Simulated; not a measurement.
**V2NO2 MXene monolayer in a perpendicular field**

What dipole does a perpendicular field induce in the V2NO2 MXene monolayer? A positive field points along +c.

Program: an electronic-structure code. Level of theory: plane-wave DFT, PBE-D3(BJ), built-in PAW. Results are calculated unless marked as measured.

Most raw output is cut from this account.

## 1. Starting point

The cell holds 5 atoms: 2 O, 2 V and 1 N. Its edges and angles: a = 2.941 Å, b = 2.941 Å, c = 40.172 Å, α = 90.0°, β = 90.0°, γ = 120.0°. Vacuum lies along c.

## 2. Relaxation

The starting cell is a guess, so the in-plane lattice and the atoms are relaxed first, with the slab cut off from its images along the normal.

Input file input.yaml:

```yaml
crystal:
  lattice:
    - [2.940652, 0.0, 0.0]
    - [-1.470326, 2.5466793357, 0.0]
    - [0.0, 0.0, 40.1717308667]
  atoms:
    - { symbol: O, position: [0.3333333333, 0.6666666667, 0.4430976614] }
    - { symbol: V, position: [0.6666666667, 0.3333333333, 0.4711164317], spin: 2.0 }
    - { symbol: "N", position: [0.0, 0.0, 0.5] }
    - { symbol: V, position: [0.3333333333, 0.6666666667, 0.5288835683], spin: 2.0 }
    - { symbol: O, position: [0.6666666667, 0.3333333333, 0.5569023386] }
  periodic: [true, true, false]
magnetization:
  spin_polarized: true
kpoints:
  mp_grid: { grid: [12, 12, 1] }
hamiltonian:
  xc: pbe
  dispersion: d3bj
scf:
  occupations: { method: fermi_dirac, width: 0.05 }
  convergence: { dr2_threshold: 1.0e-09 }
relax:
  f_tol: 0.004
  max_steps: 90
  cell: {}
output:
  write_potential: true
  write_density: true
  volumetric_format: npy
```

Run with:

```sh
$ dft run input.yaml --threads 2 --pin off --max-ram 3072MiB --backend cpu --events-out ev --progress --plain --runs-dir out
```

It took 43 s on 2 threads of AMD EPYC 9R45, shared host; peak memory 0.77 GiB; 83 s of CPU time.

Relaxation path:

| step | energy less that of the first step (eV) | largest force component (eV/Å) | volume (Å³) |
| --- | --- | --- | --- |
| 1 | 0.0000 | 2.0779 | 300.84 |
| 2 | -0.3353 | 0.7331 | 297.44 |
| 3 | -0.4025 | 0.0919 | 288.30 |
| 4 | -0.4034 | 0.0087 | 290.79 |
| 5 | -0.4044 | 0.0098 | 289.94 |
| 6 | -0.4045 | 0.0025 | 289.83 |
| 7* | -0.3979 | 0.0030 | 289.83 |
| 8 | -0.3982 | 0.0001 | 289.51 |
| 9* | -0.3980 | 0.0001 | 289.51 |

Relaxation steps marked * repeat the geometry before them on a plane-wave basis chosen anew for their cell, so energy and pressure can jump there.

The run keeps the 12 symmetry operations that it works with, so distortions that break them were not tested.

| cell as run | before | after | change |
| --- | --- | --- | --- |
| a (Å) | 2.941 | 2.885 | -1.9 % |
| b (Å) | 2.941 | 2.885 | -1.9 % |

The atoms that moved most (Å, along periodic axes as changes of fractional coordinates times the final cell, across vacuum about the mean position):

| atom | dx | dy | dz | length |
| --- | --- | --- | --- | --- |
| O1 | 0.000 | 0.000 | 0.126 | 0.126 |
| O5 | 0.000 | 0.000 | -0.126 | 0.126 |

The relaxed structure:

```cif
data_structure
_symmetry_space_group_name_H-M 'P 1'
_symmetry_Int_Tables_number 1
_cell_length_a 2.8847
_cell_length_b 2.8847
_cell_length_c 40.1717
_cell_angle_alpha 90.000
_cell_angle_beta 90.000
_cell_angle_gamma 120.000
_cell_volume 289.51
loop_
_atom_site_label
_atom_site_type_symbol
_atom_site_fract_x
_atom_site_fract_y
_atom_site_fract_z
_atom_site_occupancy
O1 O 0.33333 0.66667 0.44623 1
V2 V 0.66667 0.33333 0.47110 1
N3 N 0.00000 0.00000 0.50000 1
V4 V 0.33333 0.66667 0.52890 1
O5 O 0.66667 0.33333 0.55377 1
```

Numbers from this step:

```
energy at zero smearing : -7348.4452 eV
total moment            : 0.3283 μB
site moments            : 2.14e-4, 0.1260, 0.002340, 0.1260, 2.14e-4 μB
```

Site moment by atom:

| atom | site moment (μB) |
| --- | --- |
| O1 | 0.000 |
| V2 | 0.126 |
| N3 | 0.002 |
| V4 | 0.126 |
| O5 | 0.000 |

The lattice constant a goes from 2.941 to 2.885 Å.

## 3. Single point, field 0

A sawtooth potential applies the field, turning back in the middle of the vacuum. With the dipole correction the typed value is the field outside the slab. The induced dipole is small, so the SCF threshold is tight.

The cell differs from the one that the last finished run ended in (c 40.172 → 22.320 Å).

Input file input.yaml:

```yaml
crystal:
  lattice:
    - [2.8847343891, 0.0, 0.0]
    - [-1.4423671946, 2.4982532641, 0.0]
    - [0.0, 0.0, 22.3199339231]
  atoms:
    - { symbol: O, position: [0.3333333333, 0.6666666667, 0.4032270002] }
    - { symbol: V, position: [0.6666666667, 0.3333333333, 0.447987759], spin: 0.13 }
    - { symbol: "N", position: [0.0, 0.0, 0.5] }
    - { symbol: V, position: [0.3333333333, 0.6666666667, 0.552012241], spin: 0.13 }
    - { symbol: O, position: [0.6666666667, 0.3333333333, 0.5967729998] }
magnetization:
  spin_polarized: true
kpoints:
  mp_grid: { grid: [18, 18, 1] }
  band_path:
    path: [[0, 0, 0], [0.5, 0, 0], [0.33333333, 0.33333333, 0], [0, 0, 0]]
    npoints: 16
hamiltonian:
  xc: pbe
  dispersion: d3bj
scf:
  occupations: { method: fermi_dirac, width: 0.02585 }
  convergence: { dr2_threshold: 1.0e-10 }
efield:
  axis: 3
  dipole_correction: true
  ramp_position: 0.97
  ramp_width: 0.06
  amplitude: 0
output:
  dos: { projected: true, e_range: [-6, 5] }
  write_potential: true
  write_density: true
  volumetric_format: npy
  elf: true
```

The job ended after 55 s (2 threads; peak memory 0.94 GiB; 1.8 min of CPU time).

This step gave:

- energy at zero smearing: -7348.4717 eV
- site moments: 0.008761, 0.5542, -2.78e-9, -0.5542, -0.008761 μB
- work function, upper face: 6.298 eV
- dipole along the normal: -7.52e-8 e·Å

Running mean over a fixed 2.5 Å (it still follows the layers) of the planar mean; the ramp of the sawtooth is left out. The electron's electrostatic potential energy less the Fermi level by z:

z (Å), electron's electrostatic potential energy less the Fermi level (eV) and a bar from the least value:
```
        3        6.3 ##############################
        4        6.3 ##############################
        5        6.3 ##############################
        6        6.3 ##############################
        7        6.1 ##############################
        8        2.0 #######################
        9       -5.4 ###########
       10      -11.2 #
       11      -11.8 
       12      -11.7 
       13       -7.7 #######
       14       -0.3 ###################
       15        5.6 #############################
       16        6.3 ##############################
       17        6.3 ##############################
       18        6.3 ##############################
       19        6.3 ##############################
```

The density of states has structure finer than the step of the table below, so its rows give means over 0.25 eV, whole bins alone (the curve runs from -6 to 1.8 eV). Peaks (eV: height): total -5.890: 17.1, -4.620: 9.92, 0.260: 10.0, 0.400: 11.4, 0.810: 18.9, 1.220: 15.7, 1.440: 49.5; up = down -5.890: 8.53, -4.620: 4.96, 0.260: 5.00, 0.400: 5.70, 0.810: 9.43, 1.220: 7.86, 1.440: 24.8.

Density of states against energy, zero at the Fermi level; means over each step; values in states/eV a cell:

| energy (eV) | total | up = down |
| --- | --- | --- |
| -5.75 | 3.90 | 1.95 |
| -5.50 | 3.42 | 1.71 |
| -5.25 | 2.82 | 1.41 |
| -5.00 | 2.13 | 1.06 |
| -4.75 | 3.73 | 1.86 |
| -4.50 | 7.47 | 3.74 |
| -4.25 | 5.04 | 2.52 |
| -4.00 | 3.87 | 1.94 |
| -3.75 | 3.70 | 1.85 |
| -3.50 | 2.52 | 1.26 |
| -3.25 | 2.13 | 1.06 |
| -3.00 | 0.949 | 0.475 |
| -2.75 | 0.889 | 0.444 |
| -2.50 | 1.21 | 0.607 |
| -2.25 | 0 | 0 |
| -2.00 | 0 | 0 |
| -1.75 | 0 | 0 |
| -1.50 | 0 | 0 |
| -1.25 | 1.39 | 0.693 |
| -1.00 | 3.63 | 1.82 |
| -0.75 | 2.20 | 1.10 |
| -0.50 | 1.46 | 0.730 |
| -0.25 | 1.37 | 0.683 |
| 0.00 | 3.85 | 1.92 |
| 0.25 | 4.85 | 2.42 |
| 0.50 | 7.05 | 3.53 |
| 0.75 | 8.01 | 4.01 |
| 1.00 | 1.73 | 0.867 |
| 1.25 | 4.92 | 2.46 |
| 1.50 | 9.29 | 4.65 |

Projected DOS per atom over height of the atomic layer and energy from the Fermi level. Layers: O V N V O from below.

Ten even steps from '0' (0.00 states/eV) to '9' (3.34 states/eV), each cell a mean:
```
01010
09190
05150
07070
06060
02020
01010
03030
01010
00000
00000
00000
10101
00000
30203
30103
41114
71017
41014
21012
21112
43434
```
Columns: height of the atomic layer (Å) from 9 to 13.3 (not evenly spaced); rows upwards: energy from the Fermi level (eV) from -5.96 to 1.78.

Projected DOS per atom, spin up over height of the atomic layer and energy from the Fermi level. Layers: O V N V O from below.

Ten even steps from '0' (0.00 states/eV) to '9' (2.94 states/eV), each cell a mean:
```
00010
01090
03030
04040
05020
02000
01000
03010
01000
00000
00000
00000
00000
00000
10101
10101
20002
31014
21002
10001
10001
22212
```
Columns: height of the atomic layer (Å) from 9 to 13.3 (not evenly spaced); rows upwards: energy from the Fermi level (eV) from -5.96 to 1.78.

Projected DOS per atom, spin down over height of the atomic layer and energy from the Fermi level. Layers: O V N V O from below.

Ten even steps from '0' (0.00 states/eV) to '9' (2.94 states/eV), each cell a mean:
```
01000
09010
03030
04040
02050
00020
00010
01030
00010
00000
00000
00000
00000
00000
10101
10101
20002
41013
20012
10001
10001
21222
```
Columns: height of the atomic layer (Å) from 9 to 13.3 (not evenly spaced); rows upwards: energy from the Fermi level (eV) from -5.96 to 1.78.

Deep bands are left out, so band numbers here count from the lowest band kept and differ from the log's. The electronic bands at the labelled points (eV, zero at the Fermi level; # counts the bands kept):

| point | up #10 | up #11 | up #12 | up #13 | down #10 | down #11 | down #12 | down #13 |
| --- | --- | --- | --- | --- | --- | --- | --- | --- |
| Γ | -1.13 | -1.13 | -0.06 | 0.28 | -1.13 | -1.13 | -0.06 | 0.28 |
| halfway | -1.07 | -0.17 | 0.48 | 0.71 | -1.07 | -0.17 | 0.48 | 0.71 |
| M | -1.34 | 0.25 | 0.33 | 0.82 | -1.34 | 0.25 | 0.33 | 0.82 |
| halfway | -0.79 | 0.19 | 0.37 | 0.80 | -0.79 | 0.19 | 0.37 | 0.80 |
| K | -0.25 | -0.16 | 0.39 | 0.87 | -0.25 | -0.16 | 0.39 | 0.87 |
| halfway | -0.80 | -0.14 | 0.56 | 0.82 | -0.80 | -0.14 | 0.56 | 0.82 |
| Γ | -1.13 | -1.13 | -0.06 | 0.28 | -1.13 | -1.13 | -0.06 | 0.28 |

Site moment by atom:

| atom | site moment (μB) |
| --- | --- |
| O1 | 0.009 |
| V2 | 0.554 |
| N3 | 0.000 |
| V4 | -0.554 |
| O5 | -0.009 |

Spin density in the ca plane at fractional y = 0.333, with atoms of V and O within 0.2 Å of it.

Ten even steps from '0' (-0.07 e/Å³) to '9' (0.73 e/Å³), each cell a mean:
```
00000000000000000000011221100000000000000000
00000000000000000000113663110000000000000000
00000000000000000000114995110000000000000000
00000000000000000000112553110000000000000000
00000000000000000000011221100000000000000000
00000000000000000000000110000000000000000000
00000000000000000000000000000000000000000000
00000000000000000000001111000000000000000000
```
Columns run along c (16.0 Å, from fractional 0.07 to 0.78 of the cell), rows up along a (2.9 Å). Atoms in or near the plane, at fractional coordinates: V at (0.45, 0.67), O at (0.60, 0.67).

Valence density in the ca plane at fractional y = 0.333, with atoms of V and O within 0.2 Å of it. It is the smooth field of the valence electrons, not physical close to the nuclei.

Ten steps, logarithmic in the rise over the least value, from '0' (0 e/Å³) to '9' (13 e/Å³), each cell a mean:
```
00000000000000001124664322224553100000000000
00000000000000000136997321235775200000000000
00000000000000000137997321236886310000000000
00000000000000000126886321235775200000000000
00000000000000001223554322223443100000000000
00000000000000001233223333333221000000000000
00000000000000001333223343343210000000000000
00000000000000001233223333333221000000000000
```
Columns run along c (16.0 Å, from fractional 0.12 to 0.83 of the cell), rows up along a (2.9 Å). Atoms in or near the plane, at fractional coordinates: V at (0.45, 0.67), O at (0.60, 0.67).

ELF in the ca plane at fractional y = 0.333, with atoms of V and O within 0.2 Å of it. It is the smooth field of the valence electrons, not physical close to the nuclei.

Values, 5 rows by 16 columns, each cell a mean:
```
0.00 0.00 0.00 0.00 0.00 0.00 0.04 0.17 0.47 0.28 0.18 0.54 0.76 0.24 0.01 0.00
0.00 0.00 0.00 0.00 0.00 0.00 0.01 0.09 0.71 0.40 0.14 0.61 0.71 0.37 0.01 0.00
0.00 0.00 0.00 0.00 0.00 0.00 0.04 0.17 0.48 0.28 0.18 0.54 0.76 0.24 0.01 0.00
0.00 0.00 0.00 0.00 0.00 0.00 0.16 0.58 0.23 0.47 0.28 0.17 0.22 0.03 0.00 0.00
0.00 0.00 0.00 0.00 0.00 0.00 0.16 0.58 0.23 0.47 0.28 0.17 0.22 0.03 0.00 0.00
```
Columns run along c (16.0 Å, from fractional 0.07 to 0.78 of the cell), rows up along a (2.9 Å). Atoms in or near the plane, at fractional coordinates: V at (0.45, 0.67), O at (0.60, 0.67).

The work function of the upper face is 6.30 eV.

## 4. Single point, field 0.1 V/Å

Changes to input.yaml since step 3:

```diff
@@ -29,5 +29,4 @@
   ramp_width: 0.06
-  amplitude: 0
+  amplitude: 0.1
 output:
-  dos: { projected: true, e_range: [-6, 5] }
   write_potential: true
@@ -35,2 +34 @@
   volumetric_format: npy
-  elf: true
```

Wall time 22 s (2 threads); peak memory 0.7 GiB; 44 s of CPU time.

The dipole is 0.0215 e·Å.

## 5. Single point, field -0.1 V/Å

Changes to input.yaml since step 4:

```diff
@@ -29,3 +29,3 @@
   ramp_width: 0.06
-  amplitude: 0.1
+  amplitude: -0.1
 output:
```

Run time: 23 s. Hardware: 2 threads; peak memory 0.69 GiB.

The dipole is -0.0215 e·Å.

## 6. Response, atoms held

This step: plane-wave DFT, PBE-D3(BJ), built-in PAW; response to a field along the normal, atoms held.

The dipoles give the slope, and the difference of two potentials shows where the field is screened.

This step gave:

```
equivalent conductor thickness p/(ε₀AE) : 5.407 Å
distance between the outer atoms        : 4.320 Å
```

Dipole of the cell against applied field:

| applied field (V/Å) | dipole of the cell (e·Å) |
| --- | --- |
| -0.1000 | -0.0215 |
| 0.0000 | -7.5e-8 |
| 0.1000 | 0.0215 |

The total moment by applied field:

| applied field (V/Å) | total moment (μB) |
| --- | --- |
| -0.1000 | 0.00700 |
| 0.0000 | 2.7e-7 |
| 0.1000 | 0.00700 |

Local field over the applied field, running mean. From the potentials at -0.1 and 0.1 V/Å; running mean over 2.5 Å. The local field over applied field by z:

| z (Å) | local field over applied field |
| --- | --- |
| 4.5 | 1.000 |
| 5.0 | 1.000 |
| 5.5 | 0.998 |
| 6.0 | 0.994 |
| 6.5 | 0.977 |
| 7.0 | 0.929 |
| 7.5 | 0.818 |
| 8.0 | 0.660 |
| 8.5 | 0.480 |
| 9.0 | 0.303 |
| 9.5 | 0.155 |
| 10.0 | 0.0652 |
| 10.5 | 0.0243 |
| 11.0 | 0.0140 |
| 11.5 | 0.0157 |
| 12.0 | 0.0349 |
| 12.5 | 0.0897 |
| 13.0 | 0.203 |
| 13.5 | 0.365 |
| 14.0 | 0.546 |
| 14.5 | 0.720 |
| 15.0 | 0.865 |
| 15.5 | 0.952 |
| 16.0 | 0.985 |
| 16.5 | 0.996 |
| 17.0 | 0.999 |
| 17.5 | 1.000 |
| 18.0 | 1.000 |

Electrons, planar mean, per unit field. The induced electron density by z:

z (Å), induced electron density (e/Å³ per V/Å) and a bar from the least value:
```
      4.5    0.00000 ###############
      5.0    0.00000 ###############
      5.5    0.00001 ###############
      6.0    0.00002 ###############
      6.5    0.00009 ###############
      7.0    0.00031 ################
      7.5    0.00101 ###################
      8.0    0.00273 ##########################
      8.5    0.00390 ##############################
      9.0    0.00155 #####################
      9.5    0.00082 ##################
     10.0    0.00040 #################
     10.5    0.00022 ################
     11.0    0.00003 ###############
     11.5   -0.00021 ##############
     12.0   -0.00005 ###############
     12.5   -0.00015 ###############
     13.0   -0.00176 ########
     13.5   -0.00206 #######
     14.0   -0.00394 
     14.5   -0.00198 ########
     15.0   -0.00066 #############
     15.5   -0.00020 ##############
     16.0   -0.00005 ###############
     16.5   -0.00001 ###############
     17.0    0.00000 ###############
     17.5    0.00000 ###############
     18.0    0.00000 ###############
```

By hand: between -0.1 and 0.1 V/Å the dipole changes by 0.04307 e·Å, a slope of 0.2154 e·Å²/V. A perfect conductor of thickness t has p = ε₀AEt, so t = 180.95 × 0.2154 / 7.207 = 5.41 Å (e/ε₀ = 180.95 V·Å, A in Å²).

The induced dipole is that of a conductor 5.41 Å thick.

## 7. Summary of results

```json
{"gap without field": "none", "work function, upper face": "6.30 eV", "equivalent conductor thickness, atoms held": "5.41 Å"}
```

**Reading.** The induced dipole equals that of a perfect conductor 5.41 Å thick, while the outer atoms lie 4.32 Å apart. There is no gap over 0.03 eV, with or without the field. The magnetic order is the one reached from the typed start; other orders were not compared. The MXene's terminations sit over the metal atoms of its far layer; the site over carbon or nitrogen, which some compounds prefer, was not run.

[Logs are printed without paths, hosts, clocks, repeated set-up lines and the standing remarks that a program may print on its own settings, such as how far it seeks lower states.]

[Hosts, paths, dates, database ids (printed as entryN), source tags and the programs' standing remarks are cut or masked in the printed files.]

[Maps of the electrostatic potential energy from the program leave out the sawtooth potential of an applied field or a dipole correction, so their vacuum need not be flat; planar profiles and work functions include it.]
